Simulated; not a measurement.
## Quasiparticle gap of In2S3 (alpha (ferroelectric) quintuple layer)

Wanted: the fundamental gap of In2S3 (alpha (ferroelectric) quintuple layer) with a many-body correction, and what it costs.

Method: PBE, then G0W0 on it, plane waves, PAW.

### 1. Set-up

The cell holds 5 atoms: 3 S and 2 In. Cell: a = 3.930 Å, b = 3.930 Å, c = 40.800 Å, α = 90.0°, β = 90.0°, γ = 120.0°. Vacuum lies along c.

The start is a generated structure, not a measured one. The Coulomb interaction is cut off across the vacuum.

### 2. Relaxation

A relaxation at this level of theory: leftover forces would pass straight into the levels.

This step: DFT, PBE, plane waves, PAW; PAW set soft_1.

Contents of input.yaml:

```yaml
crystal:
  lattice:
    - [3.93, 0.0, 0.0]
    - [-1.965, 3.4034798369, 0.0]
    - [0.0, 0.0, 40.8]
  atoms:
    - { symbol: S, position: [0.0, 0.0, 0.5833333333] }
    - { symbol: In, position: [0.3333333333, 0.6666666667, 0.5526960784] }
    - { symbol: S, position: [0.3333333333, 0.6666666667, 0.4901960784] }
    - { symbol: In, position: [0.6666666667, 0.3333333333, 0.4485294118] }
    - { symbol: S, position: [0.0, 0.0, 0.4166666667] }
  periodic: [true, true, false]
kpoints:
  mp_grid: { grid: [6, 6, 1] }
hamiltonian:
  xc: pbe
  pseudopotentials: { kind: paw, paw: { folder: soft_1 } }
scf:
  occupations: { method: fermi_dirac, width: 0.02 }
relax:
  f_tol: 0.01
  max_steps: 100
  cell: {}
```

On the command line:

```
dft run input.yaml --threads 4 --pin off --max-ram 17510MiB --backend cpu --events-out ev --progress --plain --runs-dir out
```

Numbers of over 12 decimals in the logs are rounded to 6 here.

Log:

```text
Engine: dft, aarch64-unknown-linux-gnu
Pseudopotentials: kind: paw
Pseudopotential: S, paw, valence charge 6, recommended cutoff 420 eV (normal), soft_1/S.paw
Pseudopotential: In, paw, valence charge 13, recommended cutoff 420 eV (normal), soft_1/In.paw
Functional definition: PBE
  parameter kappa = 0.804
  parameter beta = 0.066725
  exchange = pbe_x(kappa = kappa, mu = beta*pi^2/3)
  correlation = pbe_c(beta = beta)
Crystal: 5 atoms, lattice volume = 545.728 Å³
Basis set: ecut = 420 eV, 10769 PW (Γ), exchange–correlation on 54×54×576 points (8 copies of the dense FFT grid, shifted against one another)
Bands: 27, of which v1, the nominal top of the filled ones, is band 22 counted from 1 (21 counted from 0)
Symmetry: 6 space group operations
Space group: P3m1 (ITA 156), of the structure as read, at distance tolerance 8.2e-5 Å
k-points: 7 of 36 (time reversal used)
Non-local potential: S, projectors of the file, l = 0: 2, l = 1: 2, l = 2: 1
Non-local potential: In, projectors of the file, l = 0: 2, l = 1: 2, l = 2: 2, l = 3: 1
PAW form: soft (Blöchl's): semilocal exchange-correlation on the pseudo side does not see the compensation charge
PAW one-centre angular grid: S, 110 points (default); XC on 64 Gauss nodes
PAW one-centre angular grid: In, 590 points (default); XC on 64 Gauss nodes
Initial density: superposition of atomic densities (neutral atoms: chi_scale 0, normalization atom)
Initial wavefunctions: pseudopotential atomic-orbital guess
Functional: x = pbe(κ = 0.804, μ = 0.219515), c = pbe(β = 0.066725)
SCF iter   1: F=—  HF=-13905.866265 eV  |F-HF|=—  |Δ(HF+E_count)|=         —  Δρ=1.97e-2  dr2=5.41e0  ethr=3.10e-3  ⟨swp⟩=16.3  Hψ=1553  notcnv=0
preconditioner: auto → Resta (q_TF=auto, 1.793 Å⁻¹)  ε∞=1.7  [insulator: Δε(μ)=1.994 eV  Ē_g=12.437 eV  σ=0.020 eV  W_gap=1.00  n_scr=22 (ndim 8)  ℏωp=10.5 eV  f_vac=0.737  D(μ)=0.00/eV (n_scr^D=0)  ε∞_Penn≈1.7  vacuum switching on, ρ_ref=1.1e-2 e/Å³]
SCF iter   2: F=—  HF=-13905.378313 eV  |F-HF|=—  |Δ(HF+E_count)|=   4.88e-1  Δρ=1.61e-2  dr2=3.06e1  ethr=3.10e-3  ⟨swp⟩=6.1  Hψ=619  notcnv=0  defer=7  recentre
preconditioner: auto → LDOS  [insulator: Δε(μ)=0.119 eV  Ē_g=12.375 eV  σ=0.020 eV  W_gap=0.70  n_scr=22 (ndim 8)  ℏωp=10.5 eV  f_vac=0.740  D(μ)=4.30/eV (n_scr^D=14)  ε∞_Penn≈1.7  β→1.0]
SCF iter   3: F=—  HF=-13904.936985 eV  |F-HF|=—  |Δ(HF+E_count)|=   4.41e-1  Δρ=1.15e-2  dr2=1.80e0  ethr=3.10e-3  ⟨swp⟩=5.3  Hψ=554  notcnv=0  defer=1
SCF iter   4: F=—  HF=-13904.693669 eV  |F-HF|=—  |Δ(HF+E_count)|=   2.43e-1  Δρ=5.26e-3  dr2=8.61e-1  ethr=3.10e-3  ⟨swp⟩=3.6  Hψ=428  notcnv=0  defer=7
SCF iter   5: F=—  HF=-13904.554431 eV  |F-HF|=—  |Δ(HF+E_count)|=   1.39e-1  Δρ=1.82e-3  dr2=1.51e-1  ethr=1.96e-3  ⟨swp⟩=4.0  Hψ=383  notcnv=0  defer=6
SCF iter   6: F=—  HF=-13904.537706 eV  |F-HF|=—  |Δ(HF+E_count)|=   1.67e-2  Δρ=9.76e-4  dr2=2.31e-2  ethr=3.43e-4  ⟨swp⟩=4.1  Hψ=384  notcnv=0  defer=6
SCF iter   7: F=—  HF=-13904.535793 eV  |F-HF|=—  |Δ(HF+E_count)|=   1.91e-3  Δρ=3.56e-4  dr2=5.19e-3  ethr=5.26e-5  ⟨swp⟩=3.9  Hψ=326  notcnv=0  defer=6
SCF iter   8: F=—  HF=-13904.535614 eV  |F-HF|=—  |Δ(HF+E_count)|=   1.79e-4  Δρ=1.70e-4  dr2=1.32e-4  ethr=1.18e-5  ⟨swp⟩=2.7  Hψ=302  notcnv=0  defer=6
SCF iter   9: F=—  HF=-13904.535668 eV  |F-HF|=—  |Δ(HF+E_count)|=   5.35e-5  Δρ=5.96e-5  dr2=8.01e-5  ethr=3.00e-7  ⟨swp⟩=3.7  Hψ=489  notcnv=0  defer=6
SCF iter  10: F=—  HF=-13904.535754 eV  |F-HF|=—  |Δ(HF+E_count)|=   8.62e-5  Δρ=1.69e-5  dr2=3.87e-6  ethr=1.82e-7  ⟨swp⟩=3.0  Hψ=371  notcnv=0  defer=6
SCF iter  11: F=—  HF=-13904.535754 eV  |F-HF|=—  |Δ(HF+E_count)|=   4.27e-7  Δρ=5.51e-6  dr2=1.31e-7  ethr=8.80e-9  ⟨swp⟩=3.6  Hψ=459  notcnv=0  defer=6
SCF iter  12: F=—  HF=-13904.535755 eV  |F-HF|=—  |Δ(HF+E_count)|=   2.71e-7  Δρ=2.18e-6  dr2=1.65e-7  ethr=2.27e-10  ⟨swp⟩=7.0  Hψ=938  notcnv=0
SCF iter  13: F=-13904.535755 eV  HF=-13904.535755 eV  |F-HF|=2.08e-9  |Δ(HF+E_count)|=   6.07e-9  Δρ=6.42e-7  dr2=5.49e-9  ethr=2.27e-10  ⟨swp⟩=4.7  Hψ=873  notcnv=0
SCF 1 converged in 13 iterations: F = -13904.535755 eV  dr2 = 5.49e-9
  greatest PAW one-centre occupation: 0.985 electrons in one spin orbital (limit 2), on the In atom at site 3 (counted from 0), in its partial waves of l = 2
relax step   1: F+E_penalty+E_count = -13904.53575459 eV  Δ(F+E_penalty+E_count) = +0.000e0 eV  max|allowed force component| = 6.876e-1 eV/Å  Δτ_max = 0.0000 Å  P = -1.756 N/m  Ω = 545.728 Å³  fix = [c, alpha, beta]  reactions: c +0.000 N/m  (13 SCF iters, dr2 threshold 1.00e-7 eV, accepted)
[...]
relax step   2: F+E_penalty+E_count = -13904.70937455 eV  Δ(F+E_penalty+E_count) = -1.736e-1 eV  max|allowed force component| = 1.327e-1 eV/Å  Δτ_max = 0.1947 Å  P = +0.172 N/m  Ω = 543.590 Å³  energy of the carried Pulay correction = +6.028e-5 eV  fix = [c, alpha, beta]  reactions: c +0.000 N/m  (8 SCF iters, dr2 threshold 5.00e-7 eV, accepted)
[...]
relax step   3: F+E_penalty+E_count = -13904.71158799 eV  Δ(F+E_penalty+E_count) = -2.213e-3 eV  max|allowed force component| = 2.145e-2 eV/Å  Δτ_max = 0.0223 Å  P = +0.116 N/m  Ω = 544.669 Å³  energy of the carried Pulay correction = +2.981e-5 eV  fix = [c, alpha, beta]  reactions: c +0.000 N/m  (6 SCF iters, dr2 threshold 5.00e-7 eV, accepted)
[...]
relax step   4: F+E_penalty+E_count = -13904.71168435 eV  Δ(F+E_penalty+E_count) = -9.636e-5 eV  max|allowed force component| = 4.399e-3 eV/Å  Δτ_max = 0.0028 Å  P = +0.030 N/m  Ω = 545.242 Å³  energy of the carried Pulay correction = +1.367e-5 eV  fix = [c, alpha, beta]  reactions: c +0.000 N/m  (7 SCF iters, dr2 threshold 2.88e-8 eV, accepted)
[...]
relax step   5: F+E_penalty+E_count = -13904.71167179 eV  Δ(F+E_penalty+E_count) = +1.256e-5 eV  max|allowed force component| = 4.408e-3 eV/Å  Δτ_max = 0.0000 Å  P = +0.031 N/m  Ω = 545.242 Å³  fix = [c, alpha, beta]  reactions: c +0.000 N/m  stress off target by 3.07e-2 N/m on what of the cell is left free  SCF on the basis re-selected at this cell (its energy is not comparable with the rows above)  (10 SCF iters)
basis re-selected at this cell: Δ(F+E_penalty+E_count) = +1.256e-5 eV, ΔP = +0.000 N/m vs the last step (what re-selecting the basis moved, of the pressure what is left beyond the Pulay correction that the steps carried, after the strain that the cell walked since its last selection, with what the two solves' SCF thresholds leave and, on support functions, any second-order correction that the steps lacked; it is no m [...]
SCF converged after 10 iterations
Free energy (F): -13904.711672 eV
Harris-Foulkes:  -13904.711672 eV  (|F-HF|=1.82e-12)
Internal energy: -13904.711672 eV  (E = F + TS)
E sigma→0 (E₀):  -13904.711672 eV
Fermi energy:    -5.735517 eV
--- Per-component energies (eV) ---
  E_band       = -667.593246
  E_kinetic    = 751.191105
  E_local      = -101279.824232  (includes V_loc(G=0)·N_el)
  E_nonlocal   = 759.466308
  E_hartree    = 50056.314590
  E_xc         = -548.923042
  E_vxc        = -422.263398  (∫ρ·V_xc dr)
  E_paw        = -10248.218370  (= ΣΔE_a)
  E_vpaw       = -588.792469  (= ΣTr[D̂ρ^β])
  E_aug_tail   = 0.000292  (compensation charges beyond the density's cutoff)
  E_ewald      = 46605.281677
  E_smearing   = -0.000000  (= −TS)
  E_closure    = -0.000000  (closes the sum)
  Σ components = -13904.711672   (vs F -13904.711672, Δ=0.00e0)
--- Forces (eV/Å), atoms counted from 1 ---
  atom   1  S      0.00000000    -0.00000000    -0.00033569
  atom   2  In     0.00000000     0.00000000     0.00283160
  atom   3  S      0.00000000    -0.00000000    -0.00440783
  atom   4  In     0.00000000    -0.00000000    -0.00048980
  atom   5  S      0.00000000     0.00000000     0.00240139
  max |Σ_I F_I| component: 3.25e-7 eV/Å
--- 2D stress c σ (N/m, compression-positive) ---
        0.030747       0.000000      -0.000000
        0.000000       0.030747      -0.000000
       -0.000000      -0.000000       0.000000
  P = ½ c Tr σ = 0.0307 N/m
--- Relaxed structure (4 steps of the walk, 4 accepted, 1 SCFs on fresh bases) ---
  F+E_penalty+E_count = -13904.71167179 eV   max|allowed force component| = 4.408e-3 eV/Å   (the final SCF, on the basis selected at the relaxed cell)
  cell:  # Å, volume = 545.2418 Å³
    - [3.928251, -1.294780912808747e-19, 0]
    - [-1.964125, 3.401965, 0]
    - [0, 0, 40.8]
  atoms:
    - { symbol: S, position: [-1.4802973661453336e-17, -3.330669073907781e-17, 0.578045] }
    - { symbol: In, position: [0.333333, 0.666667, 0.549978] }
    - { symbol: S, position: [0.333333, 0.666667, 0.490898] }
    - { symbol: In, position: [0.666667, 0.333333, 0.451019] }
    - { symbol: S, position: [-1.480297366145334e-17, -3.330669073907781e-17, 0.421481] }
```

Elapsed: 11 s, on 4 threads of Arm Neoverse V2, shared host; peak memory 0.75 GiB.

Step by step:

```tsv
step	energy less that of the first step (eV)	largest force component (eV/Å)	volume (Å³)
1	0.0000	0.6876	545.73
2	-0.1736	0.1327	543.59
3	-0.1758	0.0214	544.67
4	-0.1759	0.0044	545.24
5*	-0.1759	0.0044	545.24
```

Relaxation steps marked * repeat the geometry before them on a plane-wave basis chosen anew for their cell, so energy and pressure can jump there.

Forces are held to the 6 operations that the run works with; a distortion that breaks them can't arise in this run.

```tsv
cell as run	before	after	change
a (Å)	3.930	3.928	-0.0 %
b (Å)	3.930	3.928	-0.0 %
```

The atoms that moved most (Å, along periodic axes as changes of fractional coordinates times the final cell, across vacuum about the mean position):

```tsv
atom	dx	dy	dz	length
S1	0.000	0.000	-0.216	0.216
S5	0.000	0.000	0.196	0.196
In2	0.000	0.000	-0.111	0.111
In4	0.000	0.000	0.102	0.102
S3	0.000	0.000	0.029	0.029
```

The relaxed structure:

```xyz
5
Lattice="3.9283 0.0000 0.0000 -1.9641 3.4020 0.0000 0.0000 0.0000 40.8000" Properties=species:S:1:pos:R:3
S     0.0000    0.0000   23.5843
In    0.0000    2.2680   22.4391
S     0.0000    2.2680   20.0286
In    1.9641    1.1340   18.4016
S     0.0000    0.0000   17.1964
```

### 3. Bands along the symmetry lines

Levels along a band path, at the cheap level, show where the edges lie and whether the meshes to come will hold them.

The cell differs from the one that the last finished run ended in (c 40.800 → 36.000 Å).

Contents of input.yaml:

```yaml
crystal:
  lattice:
    - [3.9282506476, 0.0, 0.0]
    - [-1.9641253238, 3.4019648532, 0.0]
    - [0.0, 0.0, 36.0]
  atoms:
    - { symbol: S, position: [0.0, 0.0, 0.5887196064] }
    - { symbol: In, position: [0.3333333333, 0.6666666667, 0.556910263] }
    - { symbol: S, position: [0.3333333333, 0.6666666667, 0.4899524445] }
    - { symbol: In, position: [0.6666666667, 0.3333333333, 0.4447560755] }
    - { symbol: S, position: [0.0, 0.0, 0.4112803936] }
  periodic: [true, true, false]
kpoints:
  mp_grid: { grid: [6, 6, 1] }
  band_path:
    path:
      - [0, 0, 0]
      - [0.5, 0, 0]
      - [0.3333333333333, 0.3333333333333, 0]
      - [0, 0, 0]
    npoints: 10
hamiltonian:
  xc: pbe
  pseudopotentials: { kind: paw, paw: { folder: soft_1 } }
scf:
  occupations: { method: fermi_dirac, width: 0.02 }
  n_extra_bands: 5
output:
  eigenvalues: true
  forces: true
  stress: true
  write_density: true
  write_potential: true
  elf: true
  volumetric_format: npy
```

Log:

```text
[...]
Crystal: 5 atoms, lattice volume = 481.096 Å³
Basis set: ecut = 420 eV, 9529 PW (Γ), exchange–correlation on 54×54×486 points (8 copies of the dense FFT grid, shifted against one another)
Bands: 27, of which v1, the nominal top of the filled ones, is band 22 counted from 1 (21 counted from 0)
Symmetry: 6 space group operations
[...]
k-points: 7 of 36 (time reversal used)
[...]
SCF iter   1: F=—  HF=-13906.019818 eV  |F-HF|=—  |Δ(HF+E_count)|=         —  Δρ=2.13e-2  dr2=4.88e0  ethr=3.10e-3  ⟨swp⟩=17.0  Hψ=1647  notcnv=0
[...]
SCF iter  12: F=-13904.711663 eV  HF=-13904.711663 eV  |F-HF|=3.83e-8  |Δ(HF+E_count)|=   6.49e-7  Δρ=2.98e-6  dr2=6.90e-8  ethr=2.27e-10  ⟨swp⟩=28.4  Hψ=2455  notcnv=0
SCF 1 converged in 12 iterations: F = -13904.711663 eV  dr2 = 6.90e-8
[...]
NSCF: frozen V_eff on 31 k-points
WARN: The input density's exchange-correlation potential varies sharply where the density is thin. Do not read a vacuum level from v_tot or v_xc, or from such a field of the output density. On a cell that repeats whose density bears no net charge and no dipole along the vacuum's axis use v_es (v_loc + v_h of the components); under efield.dipole_correction with no amplitude use v_es + v_field, which holds any external [...]
SCF converged after 12 iterations
Free energy (F): -13904.711663 eV
[...]
Internal energy: -13904.711663 eV  (E = F + TS)
E sigma→0 (E₀):  -13904.711663 eV
Fermi energy:    -5.735382 eV
[...]
--- Forces (eV/Å), atoms counted from 1 ---
  atom   1  S     -0.00000000     0.00000000    -0.00023731
  atom   2  In     0.00000000    -0.00000000     0.00274624
  atom   3  S     -0.00000000     0.00000000    -0.00445236
  atom   4  In    -0.00000000     0.00000000    -0.00037022
  atom   5  S      0.00000000    -0.00000000     0.00229960
  max |Σ_I F_I| component: 1.41e-5 eV/Å
--- 2D stress c σ (N/m, compression-positive) ---
        0.030862      -0.000000       0.000000
       -0.000000       0.030862       0.000000
        0.000000       0.000000       0.000000
  P = ½ c Tr σ = 0.0309 N/m
--- Band table (eV; the first three rows and the last of 7) ---
  k-point 0: bands = [... 18 lower, -6.7154, -6.7154, -6.4112, -6.4112, -5.1723, -3.7083, -2.0896 (-2.0896°), -1.1151, ... 1 higher]
  k-point 1: bands = [... 18 lower, -7.2441, -7.1595, -6.7775, -6.3350, -4.3412, -3.0722, -2.0051 (-2.0051°), -1.2300, ... 1 higher]
  k-point 2: bands = [... 18 lower, -7.8749, -7.7440, -6.8056, -6.4053, -4.0614, -3.4855, -2.6832, -0.9165, ... 1 higher]
  k-point 6: bands = [... 18 lower, -8.3569, -8.2989, -7.6706, -6.4843, -3.4061, -3.2729, -1.8680, -0.9529, ... 1 higher]
  ° read free of the cell's end (the report's vacuum.weakly_bound_levels)
```

Run time: 7 s. Hardware: 4 threads; peak memory 0.77 GiB.

This step gave:

* filled bands: 22
* gap: 1.163 eV
* valence top at: k = (0.000, 0.167, 0.000)
* conduction bottom at: Γ
* least direct gap: 1.239 eV
* cell height: 36 Å
* thickness between outer atoms: 6.388 Å
* ionisation potential (top face): 5.627 eV
* electron affinity (top face): 4.465 eV

The gap is indirect, with the least direct gap 0.08 eV higher.

The electronic bands at the labelled points (eV, zero at the top of the highest nominally filled band):

```tsv
point	band 19	band 20	band 21	band 22	band 23	band 24	band 25	band 26
Γ	-0.38	-0.38	-0.08	-0.08	1.16	2.63	4.25	5.22
halfway	-1.28	-1.14	-0.47	-0.02	2.30	3.13	3.96	5.32
M	-1.82	-1.65	-0.45	-0.13	2.09	2.54	3.39	5.31
halfway	-2.00	-1.77	-0.89	-0.19	2.68	2.88	4.00	5.39
K	-2.02	-1.96	-1.34	-0.15	2.93	3.06	4.47	5.38
halfway	-1.93	-0.85	-0.60	-0.29	2.63	3.32	4.29	4.95
Γ	-0.38	-0.38	-0.08	-0.08	1.16	2.63	4.25	5.22
```

Electrostatic potential energy in the ca plane at fractional y = 0.667, with atoms of In and S within 0.2 Å of it. With pseudopotentials it is smooth inside the atoms' cores, unlike the true potential.

Values in eV, 6 rows by 16 columns, each cell a mean:
```
  1   1   1   1   1   1  -1  -6  -9  -5  -1  -2  -4  -6  -4  -1
  1   1   1   1   1   1  -1  -5  -8  -5  -2  -2  -5  -6  -3  -1
  1   1   1   1   1   1   0  -2  -4  -7 -16  -6 -23 -14  -3  -1
  1   1   1   1   1   1   0  -1  -2 -21 -41 -17 -42 -30  -4  -1
  1   1   1   1   1   1   0  -1  -2 -17 -38 -14 -40 -27  -4  -1
  1   1   1   1   1   1   0  -3  -5  -5  -8  -5 -15 -10  -3  -1
```
Columns run along c (16.0 Å, from fractional 0.21 to 0.65 of the cell; values clipped at the 3rd and 97th percentile), rows up along a (3.9 Å). Atoms in or near the plane, at fractional coordinates: In at (0.56, 0.33), S at (0.49, 0.33).

ELF in the ca plane at fractional y = 0.667, with atoms of In and S within 0.2 Å of it. It is the smooth field of the valence electrons, not physical close to the nuclei.

Ten even steps from '0' (0.00) to '9' (0.88), each cell a mean:
```
00000000000000013567874211122210012467776531
00000000000000013678874221110000002467877531
00000000000000013567764211233321012357776421
00000000000000001234543212588863222234543210
00000000000000000011111115899985222222211000
00000000000000000000000026963686210012110000
00000000000000000000000027820386210002110000
00000000000000000000000026975796220012110000
00000000000000000012221114899985222222221000
00000000000000001345553212478753222235554210
```
Columns run along c (16.0 Å, from fractional 0.21 to 0.65 of the cell), rows up along a (3.9 Å). Atoms in or near the plane, at fractional coordinates: In at (0.56, 0.33), S at (0.49, 0.33).

(Continued in part 2 of 2.)

[Paths, hosts, dates, memory and timing lines, banners, echoed tables and standing remarks are left out of the program output.]

[Logs are printed without paths, hosts, clocks, repeated set-up lines and the standing remarks that a program may print on its own settings, such as how far it seeks lower states.]

[Runs of the session that timed out or met a known fault of the program may be left out.]

[Cells called generated may have been cut or substituted from an entry of the Crystallography Open Database or the Materials Project.]

[Hosts, paths, dates, database ids (printed as entryN), source tags and the programs' standing remarks are cut or masked in the printed files.]
